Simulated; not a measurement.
Computed results, one entry a study.

```
! title: 1T-ZrSeTe bilayer (AB) in a perpendicular field
! method: plane-wave DFT, r2SCAN-D4, built-in PAW (and 2 further levels or steps)
! program: unnamed code
! settings of one run: cutoff 500 eV, 12×12×1 k-mesh, smearing width 0.05 eV, 2 layers, stack 1T-ZrSeTe bilayer (AB), PAW set soft 2
! cost: 11 runs, 15 min in all on 4 threads of Intel Xeon Platinum 8259CL at 2.50GHz (Skylake/Cascade Lake), shared host (the runs of this entry)
! notes: The program’s warnings: xc potential rough in thin density. Semilocal functionals give gaps that are too small, and excitons are not included. Spin-orbit coupling is left out, which matters for the bands of elements this heavy.
! gap without field: 0.0581 eV
! ionisation energy, upper face: 5.01 eV
! electron affinity, upper face: 4.95 eV
! step between the vacuum levels: -0.0343 eV
! equivalent conductor thickness, atoms held: 11.9 Å
! equivalent conductor thickness, atoms relaxed: 12.0 Å
CELL_PARAMETERS angstrom
3.90447 0.00000 0.00000
-1.95223 3.38137 0.00000
0.00000 0.00000 28.07463
ATOMIC_POSITIONS crystal
Te 0.66667 0.33333 0.32057
Zr 0.00000 0.00000 0.38663
Se 0.33333 0.66667 0.43861
Te 0.00000 0.00000 0.56140
Zr 0.33333 0.66667 0.62745
Se 0.66667 0.33333 0.67943
```

[Logs are printed without paths, hosts, clocks, repeated set-up lines and the standing remarks that a program may print on its own settings, such as how far it seeks lower states.]

[Hosts, paths, dates, database ids (printed as entryN), source tags and the programs' standing remarks are cut or masked in the printed files.]

[Maps of the electrostatic potential energy from the program leave out the sawtooth potential of an applied field or a dipole correction, so their vacuum need not be flat; planar profiles and work functions include it.]
